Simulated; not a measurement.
# Dielectric response of CaF2 (110) films, part 2 of 7

How well do thin fluorite CaF2 (110) films screen a perpendicular field?

Plane-wave DFT, PBEsol, built-in PAW.

So far. Step 2 (Relaxing the film, 12 atoms, units 4): The gap is 5.89 eV, with the valence edge 6.86 eV and the conduction edge 0.97 eV under the upper vacuum level.

### 3. Single point on the relaxed film, 12 atoms, units 4

The film was relaxed beforehand; a single point on the relaxed positions gives its levels and potential.

Contents of input.yaml:

```yaml
crystal:
  lattice:
    - [3.86080303, 0.0, 0.0]
    - [0.0, 5.46, 0.0]
    - [0.0, 0.0, 23.7912045379]
  atoms:
    - { symbol: Ca, position: [0.5, 0.5, 0.3880520953] }
    - { symbol: F, position: [0.0, 0.735608903, 0.3796102205] }
    - { symbol: F, position: [0.0, 0.264391097, 0.3796102205] }
    - { symbol: Ca, position: [0.0, 0.0, 0.454728959] }
    - { symbol: F, position: [0.5, 0.2474201059, 0.4614363869] }
    - { symbol: F, position: [0.5, 0.7525798941, 0.4614363869] }
    - { symbol: Ca, position: [0.5, 0.5, 0.5452710462] }
    - { symbol: F, position: [0.0, 0.7474201173, 0.5385636067] }
    - { symbol: F, position: [0.0, 0.2525798827, 0.5385636067] }
    - { symbol: Ca, position: [0.0, 0.0, 0.6119479079] }
    - { symbol: F, position: [0.5, 0.2356089036, 0.6203897816] }
    - { symbol: F, position: [0.5, 0.7643910964, 0.6203897816] }
kpoints:
  mp_grid: { grid: [8, 6, 1] }
hamiltonian:
  xc: pbesol
scf:
  occupations: { method: fixed }
  convergence: { dr2_threshold: 1.0e-09 }
efield:
  axis: 3
  dipole_correction: true
  ramp_position: 0.97
  ramp_width: 0.06
output:
  eigenvalues: true
  write_potential: true
  write_density: true
  volumetric_format: npy
```

The run is started by

```
$ dft run input.yaml --threads 16 --pin off --max-ram 32768MiB --backend cpu --events-out ev --progress --plain --runs-dir out
```

Numbers of over 12 decimals in the logs are rounded to 6 here.

What it wrote:

```text
[...]
Crystal: 12 atoms, lattice volume = 501.518 Å³
Basis set: ecut = 420 eV, 9829 PW (Γ)
Bands: 60, of which v1, the nominal top of the filled ones, is band 48 counted from 1 (47 counted from 0)
Symmetry: 4 space group operations
k-points: 20 of 48
[...]
SCF iter   1: F=—  HF=-13601.924886 eV  |F-HF|=—  |Δ(HF+E_count)|=         —  Δρ=7.36e-3  dr2=1.71e-1  ethr=1.77e-3  p=0.000 e·Å  D=9.56e-8 V/Å  ΔV_dip=-0.00 eV  dr2_dipole=2.95e-10  V_vac-E_F(+/−)=6.73/6.73 eV  ⟨swp⟩=6.6  Hψ=4993  notcnv=0  defer=188
[...]
SCF iter   8: F=-13601.876678 eV  HF=-13601.876678 eV  |F-HF|=1.99e-9  |Δ(HF+E_count)|=   6.14e-8  Δρ=4.77e-7  dr2=8.94e-10  ethr=1.04e-12  p=0.000 e·Å  D=7.51e-7 V/Å  ΔV_dip=-0.00 eV  dr2_dipole=3.39e-14  V_vac-E_F(+/−)=6.86/6.86 eV  ⟨swp⟩=29.3  Hψ=9508  notcnv=0
SCF 1 converged in 8 iterations: F = -13601.876678 eV  dr2 = 8.94e-10
[...]
SCF converged after 8 iterations
Free energy (F): -13601.876678 eV
[...]
Internal energy: -13601.876678 eV  (E = F + TS)
E sigma→0 (E₀):  -13601.876678 eV
Fermi energy:    -3.445315 eV
Dipole field:    D = 0.000001 V/Å  (p = 0.000003 e·Å, saw-weighted, corrected)
Work function:   Φ+ = 6.8587 eV   Φ− = 6.8587 eV
[...]
--- Band table (eV; the first three rows and the last of 20) ---
  k-point 0: bands = [... 44 lower, -4.1707, -4.1461, -3.4565, -3.4453, 2.4424, 2.6202, 3.4862, 4.1036, ... 8 higher]
  k-point 1: bands = [... 44 lower, -4.1849, -4.1599, -3.5985, -3.5884, 2.6021, 2.7470, 3.6368, 4.2245, ... 8 higher]
  k-point 2: bands = [... 44 lower, -4.1955, -4.1664, -3.9353, -3.9295, 3.0234, 3.0983, 4.0711, 4.3267, ... 8 higher]
  k-point 19: bands = [... 44 lower, -4.1397, -4.1397, -4.0739, -4.0739, 4.4483, 4.4483, 4.6308, 4.6308, ... 8 higher]
```

Run time: 6.2 s. Hardware: 16 threads of Arm Neoverse V1, shared host; peak memory 2.5 GiB; 93 s of CPU time.

Numbers from this step:

```
gap on the k-mesh             : 5.888 eV
dipole along the normal       : 2.52e-6 e·Å
electron affinity, upper face : 0.9710 eV
```

Running mean over 1.93 Å of the planar mean; the ramp of the sawtooth is left out. Electron's electrostatic potential energy less the highest filled level against z:

```
z (Å)  electron's electrostatic potential energy less the highest filled level (eV)
  3.0                                                                          6.86
  3.5                                                                          6.86
  4.0                                                                          6.86
  4.5                                                                          6.86
  5.0                                                                          6.86
  5.5                                                                          6.86
  6.0                                                                          6.86
  6.5                                                                          6.84
  7.0                                                                          6.79
  7.5                                                                          6.40
  8.0                                                                          4.40
  8.5                                                                          1.48
  9.0                                                                        -0.122
  9.5                                                                         -1.11
 10.0                                                                         -1.72
 10.5                                                                         -1.38
 11.0                                                                        -0.669
 11.5                                                                        -0.193
 12.0                                                                       -0.0762
 12.5                                                                        -0.338
 13.0                                                                        -0.957
 13.5                                                                         -1.63
 14.0                                                                         -1.57
 14.5                                                                        -0.713
 15.0                                                                         0.378
 15.5                                                                          2.63
 16.0                                                                          5.48
 16.5                                                                          6.66
 17.0                                                                          6.82
 17.5                                                                          6.85
 18.0                                                                          6.86
 18.5                                                                          6.86
 19.0                                                                          6.86
 19.5                                                                          6.86
 20.0                                                                          6.86
 20.5                                                                          6.86
```

The gap is 5.89 eV, with the valence edge 6.86 eV and the conduction edge 0.97 eV under the upper vacuum level.

### 4. Single point, 12 atoms, units 4, field 0.05 V/Å

A sawtooth potential applies the field, turning back in the middle of the vacuum. With the dipole correction the typed value is the field outside the slab. The induced dipole is small, so the SCF threshold is tight.

Edit input.yaml of step 3 so:

```diff
@@ -24,3 +24,3 @@
   occupations: { method: fixed }
-  convergence: { dr2_threshold: 1.0e-09 }
+  convergence: { dr2_threshold: 1.0e-10 }
 efield:
@@ -30,4 +30,4 @@
   ramp_width: 0.06
+  amplitude: 0.05
 output:
-  eigenvalues: true
   write_potential: true
```

What it wrote:

```text
[...]
Crystal: 12 atoms, lattice volume = 501.518 Å³
Basis set: ecut = 420 eV, 9829 PW (Γ)
Bands: 60, of which v1, the nominal top of the filled ones, is band 48 counted from 1 (47 counted from 0)
Symmetry: 4 space group operations
k-points: 20 of 48
[...]
SCF iter   1: F=—  HF=-13607.728189 eV  |F-HF|=—  |Δ(HF+E_count)|=         —  Δρ=5.85e-2  dr2=1.88e1  ethr=3.10e-3  p=0.049 e·Å  D=1.75e-2 V/Å  ΔV_dip=-0.42 eV  dr2_dipole=3.81e-4  V_vac-E_F(+/−)=13.71/13.04 eV  ⟨swp⟩=7.9  Hψ=4692  notcnv=0  defer=192
[...]
SCF iter  12: F=-13601.877342 eV  HF=-13601.877342 eV  |F-HF|=2.44e-10  |Δ(HF+E_count)|=  6.95e-10  Δρ=1.65e-7  dr2=5.63e-11  ethr=1.00e-12  p=0.027 e·Å  D=9.58e-3 V/Å  ΔV_dip=-0.23 eV  dr2_dipole=8.26e-15  V_vac-E_F(+/−)=7.22/6.36 eV  ⟨swp⟩=29.4  Hψ=7901  notcnv=0
SCF 1 converged in 12 iterations: F = -13601.877342 eV  dr2 = 5.63e-11
[...]
SCF converged after 12 iterations
[...]
Free energy (F): -13601.877342 eV
[...]
Internal energy: -13601.877342 eV  (E = F + TS)
E sigma→0 (E₀):  -13601.877342 eV
Fermi energy:    -3.390695 eV
Dipole field:    D = 0.009580 V/Å  (p = 0.026552 e·Å, saw-weighted, corrected)
Work function:   not extracted (applied field tilts the vacuum); planar V_es + V_field profile in the machine report
[...]
--- Band table (eV; the first three rows and the last of 20) ---
  k-point 0: bands = [... 44 lower, -4.2101, -4.1059, -3.5112, -3.3907, 2.3717, 2.6829, 3.3989, 4.1372, ... 8 higher]
  k-point 1: bands = [... 44 lower, -4.2220, -4.1209, -3.6536, -3.5333, 2.5219, 2.8200, 3.5471, 4.2286, ... 8 higher]
  k-point 2: bands = [... 44 lower, -4.2237, -4.1345, -3.9910, -3.8731, 2.9200, 3.1958, 3.9731, 4.2507, ... 8 higher]
  k-point 19: bands = [... 44 lower, -4.1668, -4.1215, -4.1039, -4.0233, 4.4366, 4.4480, 4.5382, 4.7217, ... 8 higher]
```

It took 8.2 s on 16 threads; peak memory 2.5 GiB.

This step gave:

* gap on the k-mesh: 5.762 eV
* dipole along the normal: 0.02655 e·Å

The dipole is 0.0266 e·Å, and the gap on the mesh 5.762 eV.

### 5. Single point, 12 atoms, units 4, field -0.05 V/Å

Edit input.yaml of step 4 so:

```diff
@@ -30,3 +30,3 @@
   ramp_width: 0.06
-  amplitude: 0.05
+  amplitude: -0.05
 output:
```

What it wrote:

```text
[...]
Crystal: 12 atoms, lattice volume = 501.518 Å³
Basis set: ecut = 420 eV, 9829 PW (Γ)
Bands: 60, of which v1, the nominal top of the filled ones, is band 48 counted from 1 (47 counted from 0)
Symmetry: 4 space group operations
k-points: 20 of 48
[...]
k-point 0: bands = [... 44 lower, -4.2101, -4.1058, -3.5112, -3.3907, 2.3715, 2.6829, 3.3925, 4.1389, ... 8 higher]
  k-point 1: bands = [... 44 lower, -4.2221, -4.1209, -3.6536, -3.5333, 2.5217, 2.8200, 3.5405, 4.2291, ... 8 higher]
  k-point 2: bands = [... 44 lower, -4.2237, -4.1345, -3.9910, -3.8730, 2.9199, 3.1958, 3.9663, 4.2506, ... 8 higher]
  k-point 19: bands = [... 44 lower, -4.1668, -4.1215, -4.1039, -4.0233, 4.4366, 4.4480, 4.5382, 4.7216, ... 8 higher]
[key lines of the parts left out:]
SCF converged after 12 iterations
Free energy (F): -13601.877342 eV
Fermi energy:    -3.390679 eV
Dipole field:    D = -0.009579 V/Å  (p = -0.026548 e·Å, saw-weighted, corrected)
```

Wall time 8.5 s (16 threads); peak memory 2.5 GiB; 2.1 min of CPU time.

The dipole is -0.0265 e·Å, and the gap on the mesh 5.762 eV.

### 6. Response with the atoms held, 12 atoms, units 4

This step: plane-wave DFT, PBEsol, built-in PAW; response to a field along the normal, atoms held.

The two fields give this film's response with the atoms held: the electronic part.

Numbers from this step:

```
equivalent conductor thickness p/(ε₀AE) : 4.558 Å
distance between the outer atoms        : 5.728 Å
thickness                               : 7.722 Å
```

Local field over the applied field, running mean. From the potentials at -0.05 and 0.05 V/Å; running mean over 1.93 Å, taken twice. The local field over applied field by z:

z (Å), local field over applied field and a bar from the least value:
```
     4.16      1.000 ##############################
     4.61      1.000 ##############################
     5.06      0.999 ##############################
     5.35      0.998 ##############################
     5.80      0.993 ##############################
     6.25      0.981 #############################
     6.69      0.953 ############################
     7.14      0.898 #########################
     7.43      0.844 ######################
     7.88      0.742 #################
     8.33      0.629 ###########
     8.77      0.529 ######
     9.22      0.456 ##
     9.67      0.419 
     9.96      0.410 
    10.41      0.412 
    10.85      0.422 #
    11.30      0.434 #
    11.75      0.440 ##
    12.04      0.440 ##
    12.49      0.434 #
    12.94      0.422 #
    13.38      0.412 
    13.83      0.410 
    14.13      0.419 
    14.57      0.456 ##
    15.02      0.529 ######
    15.46      0.629 ###########
    15.91      0.742 #################
    16.36      0.844 ######################
    16.65      0.898 #########################
    17.10      0.953 ############################
    17.55      0.981 #############################
    17.99      0.993 ##############################
    18.44      0.998 ##############################
    18.74      0.999 ##############################
    19.18      1.000 ##############################
    19.63      1.000 ##############################
```

Electrons, planar mean, per unit field. Table of induced electron density by z:

```csv
z (Å),induced electron density (e/Å³ per V/Å)
4.16,2.9e-7
4.61,9.0e-7
5.06,3.1e-6
5.35,6.4e-6
5.80,2.0e-5
6.25,6.0e-5
6.69,1.7e-4
7.14,4.5e-4
7.43,8.4e-4
7.88,0.00193
8.33,0.00326
8.77,0.00127
9.22,5.8e-4
9.67,-0.00209
9.96,-5.3e-4
10.41,0.00191
10.85,-5.8e-4
11.30,-0.00145
11.75,-0.00102
12.04,0.00102
12.49,0.00145
12.94,5.8e-4
13.38,-0.00191
13.83,5.3e-4
14.13,0.00209
14.57,-5.8e-4
15.02,-0.00128
15.46,-0.00326
15.91,-0.00193
16.36,-8.4e-4
16.65,-4.5e-4
17.10,-1.7e-4
17.55,-5.9e-5
17.99,-2.0e-5
18.44,-6.4e-6
18.74,-3.0e-6
19.18,-9.0e-7
19.63,-2.9e-7
```

By hand: between -0.05 and 0.05 V/Å the dipole changes by 0.05310 e·Å, a slope of 0.5310 e·Å²/V. A perfect conductor of thickness t has p = ε₀AEt, so t = 180.95 × 0.5310 / 21.080 = 4.56 Å (e/ε₀ = 180.95 V·Å, A in Å²).

The induced dipole is that of a conductor 4.56 Å thick.

### 7. Relaxing in the field, 12 atoms, field 0.05 V/Å

This step: plane-wave DFT, PBEsol, built-in PAW.

Now the atoms may follow the field. A weak field makes forces of meV/Å to tens of meV/Å, so the force tolerance is set well below the usual one.

Edit input.yaml of step 5 so:

```diff
@@ -30,3 +30,6 @@
   ramp_width: 0.06
-  amplitude: -0.05
+  amplitude: 0.05
+relax:
+  f_tol: 0.0006
+  max_steps: 70
 output:
```

What it wrote:

```text
[...]
Crystal: 12 atoms, lattice volume = 501.518 Å³
Basis set: ecut = 420 eV, 9829 PW (Γ), exchange–correlation on 54×80×320 points (8 copies of the dense FFT grid, shifted against one another)
Bands: 60, of which v1, the nominal top of the filled ones, is band 48 counted from 1 (47 counted from 0)
Symmetry: 4 space group operations
k-points: 20 of 48
[...]
SCF iter   1: F=—  HF=-13607.727353 eV  |F-HF|=—  |Δ(HF+E_count)|=         —  Δρ=5.86e-2  dr2=1.88e1  ethr=3.10e-3  p=0.049 e·Å  D=1.75e-2 V/Å  ΔV_dip=-0.42 eV  dr2_dipole=3.81e-4  V_vac-E_F(+/−)=13.71/13.04 eV  ⟨swp⟩=8.2  Hψ=4756  notcnv=0  defer=191
[...]
SCF iter  12: F=-13601.876725 eV  HF=-13601.876725 eV  |F-HF|=1.07e-10  |Δ(HF+E_count)|=  7.88e-10  Δρ=1.65e-7  dr2=5.66e-11  ethr=1.00e-12  p=0.027 e·Å  D=9.58e-3 V/Å  ΔV_dip=-0.23 eV  dr2_dipole=1.46e-14  V_vac-E_F(+/−)=7.22/6.36 eV  ⟨swp⟩=7.2  Hψ=6138  notcnv=0
SCF 1 converged in 12 iterations: F = -13601.876725 eV  dr2 = 5.66e-11
[...]
relax step   1: F+E_penalty+E_count = -13601.87672516 eV  Δ(F+E_penalty+E_count) = +0.000e0 eV  max|allowed force component| = 5.103e-2 eV/Å  Δτ_max = 0.0000 Å  (12 SCF iters, accepted)
[...]
SCF iter   8: F=-13601.877066 eV  HF=-13601.877066 eV  |F-HF|=1.53e-10  |Δ(HF+E_count)|=  3.24e-10  Δρ=1.06e-7  dr2=3.23e-11  ethr=1.00e-12  p=0.044 e·Å  D=1.60e-2 V/Å  ΔV_dip=-0.38 eV  dr2_dipole=2.21e-15  V_vac-E_F(+/−)=7.19/6.49 eV  ⟨swp⟩=7.0  Hψ=5812  notcnv=0
SCF 2 converged in 8 iterations: F = -13601.877066 eV  dr2 = 3.23e-11
[...]
relax step   2: F+E_penalty+E_count = -13601.87706620 eV  Δ(F+E_penalty+E_count) = -3.410e-4 eV  max|allowed force component| = 1.203e-2 eV/Å  Δτ_max = 0.0039 Å  (8 SCF iters, accepted)
SCF iter   1: F=—  HF=-13601.877466 eV  |F-HF|=—  |Δ(HF+E_count)|=         —  Δρ=4.87e-5  dr2=2.98e-5  ethr=6.10e-7  p=0.044 e·Å  D=1.60e-2 V/Å  ΔV_dip=-0.38 eV  dr2_dipole=3.57e-6  V_vac-E_F(+/−)=7.19/6.48 eV  ⟨swp⟩=3.5  Hψ=2141  notcnv=0  defer=200
[...]
SCF iter   7: F=-13601.877101 eV  HF=-13601.877101 eV  |F-HF|=1.33e-10  |Δ(HF+E_count)|=  3.40e-10  Δρ=7.35e-8  dr2=1.47e-11  ethr=1.00e-12  p=0.042 e·Å  D=1.50e-2 V/Å  ΔV_dip=-0.36 eV  dr2_dipole=2.27e-15  V_vac-E_F(+/−)=7.20/6.47 eV  ⟨swp⟩=6.8  Hψ=5723  notcnv=0
SCF 3 converged in 7 iterations: F = -13601.877101 eV  dr2 = 1.47e-11
relax step   3: F+E_penalty+E_count = -13601.87710125 eV  Δ(F+E_penalty+E_count) = -3.505e-5 eV  max|allowed force component| = 9.452e-4 eV/Å  Δτ_max = 0.0011 Å  (7 SCF iters, accepted)
SCF iter   1: F=—  HF=-13601.877102 eV  |F-HF|=—  |Δ(HF+E_count)|=         —  Δρ=3.83e-6  dr2=1.98e-7  ethr=1.23e-9  p=0.042 e·Å  D=1.50e-2 V/Å  ΔV_dip=-0.36 eV  dr2_dipole=5.38e-9  V_vac-E_F(+/−)=7.20/6.47 eV  ⟨swp⟩=3.5  Hψ=2955  notcnv=0  defer=145
[...]
SCF iter   5: F=-13601.877101 eV  HF=-13601.877101 eV  |F-HF|=4.37e-11  |Δ(HF+E_count)|=  5.46e-12  Δρ=6.06e-8  dr2=8.19e-12  ethr=1.00e-12  p=0.042 e·Å  D=1.50e-2 V/Å  ΔV_dip=-0.36 eV  dr2_dipole=1.43e-17  V_vac-E_F(+/−)=7.20/6.47 eV  ⟨swp⟩=6.2  Hψ=5482  notcnv=0
SCF 4 converged in 5 iterations: F = -13601.877101 eV  dr2 = 8.19e-12
relax step   4: F+E_penalty+E_count = -13601.87710149 eV  Δ(F+E_penalty+E_count) = -2.381e-7 eV  max|allowed force component| = 3.308e-4 eV/Å  Δτ_max = 0.0001 Å  (5 SCF iters, accepted)
NSCF: frozen V_eff on 20 k-points
[...]
SCF converged after 5 iterations
[...]
Free energy (F): -13601.877101 eV
[...]
Internal energy: -13601.877101 eV  (E = F + TS)
E sigma→0 (E₀):  -13601.877101 eV
Fermi energy:    -3.437644 eV
Dipole field:    D = 0.015004 V/Å  (p = 0.041585 e·Å, saw-weighted, corrected)
Work function:   not extracted (applied field tilts the vacuum); planar V_es + V_field profile in the machine report
[...]
--- Forces (eV/Å), atoms counted from 1 ---
  atom   1  Ca     0.00000000     0.00000000    -0.00028709
  atom   2  F      0.00000000    -0.00009428    -0.00010452
  atom   3  F      0.00000000     0.00009428    -0.00010452
  atom   4  Ca     0.00000000     0.00000000     0.00033085
  atom   5  F      0.00000000    -0.00015025     0.00009754
  atom   6  F      0.00000000     0.00015025     0.00009754
  atom   7  Ca     0.00000000     0.00000000     0.00025909
  atom   8  F      0.00000000     0.00016469     0.00007474
  atom   9  F      0.00000000    -0.00016469     0.00007474
  atom  10  Ca     0.00000000     0.00000000    -0.00025571
  atom  11  F      0.00000000     0.00008722    -0.00009094
  atom  12  F      0.00000000    -0.00008722    -0.00009094
  max |Σ_I F_I| component: 7.72e-7 eV/Å
--- Band table (eV; the first three rows and the last of 20) ---
  k-point 0: bands = [... 44 lower, -4.1768, -4.1407, -3.4644, -3.4376, 2.4148, 2.6415, 3.4508, 4.1397, ... 8 higher]
  k-point 1: bands = [... 44 lower, -4.1903, -4.1550, -3.6070, -3.5801, 2.5694, 2.7738, 3.6000, 4.2391, ... 8 higher]
  k-point 2: bands = [... 44 lower, -4.1993, -4.1630, -3.9459, -3.9191, 2.9761, 3.1403, 4.0290, 4.3001, ... 8 higher]
  k-point 19: bands = [... 44 lower, -4.1482, -4.1314, -4.0880, -4.0603, 4.4446, 4.4501, 4.5902, 4.6702, ... 8 higher]
--- Relaxed structure (4 steps of the walk, 4 accepted, 0 SCFs on fresh bases) ---
  F+E_penalty+E_count = -13601.87710149 eV   max|allowed force component| = 3.308e-4 eV/Å
  atoms:
    - { symbol: Ca, position: [0.5, 0.500000, 0.388171] }
    - { symbol: F, position: [0, 0.735650, 0.379525] }
    - { symbol: F, position: [0, 0.264350, 0.379525] }
    - { symbol: Ca, position: [0, 0, 0.454827] }
    - { symbol: F, position: [0.5, 0.247339, 0.461413] }
    - { symbol: F, position: [0.5, 0.752661, 0.461413] }
    - { symbol: Ca, position: [0.5, 0.500000, 0.545365] }
    - { symbol: F, position: [0, 0.747504, 0.538543] }
    - { symbol: F, position: [0, 0.252496, 0.538543] }
    - { symbol: Ca, position: [0, 0, 0.612064] }
    - { symbol: F, position: [0.5, 0.235571, 0.620306] }
    - { symbol: F, position: [0.5, 0.764429, 0.620306] }
```

Wall time 18 s (16 threads); peak memory 2.4 GiB.

Hardly anything moved in the relaxation; the energy changed by under 0.2 meV an atom.

Numbers from this step:

- gap on the k-mesh: 5.852 eV
- dipole along the normal: 0.04159 e·Å

The relaxation took 4 steps and lowered the energy by 3.8e-4 eV; the largest force on the free atoms ends at 3.3e-4 eV/Å.

The dipole is 0.0416 e·Å, and the gap on the mesh 5.852 eV.

(Part 2 of 7 ends here.)

[Logs are printed without paths, hosts, clocks, repeated set-up lines and the standing remarks that a program may print on its own settings, such as how far it seeks lower states.]

[Hosts, paths, dates, database ids (printed as entryN), source tags and the programs' standing remarks are cut or masked in the printed files.]

[Maps of the electrostatic potential energy from the program leave out the sawtooth potential of an applied field or a dipole correction, so their vacuum need not be flat; planar profiles and work functions include it.]
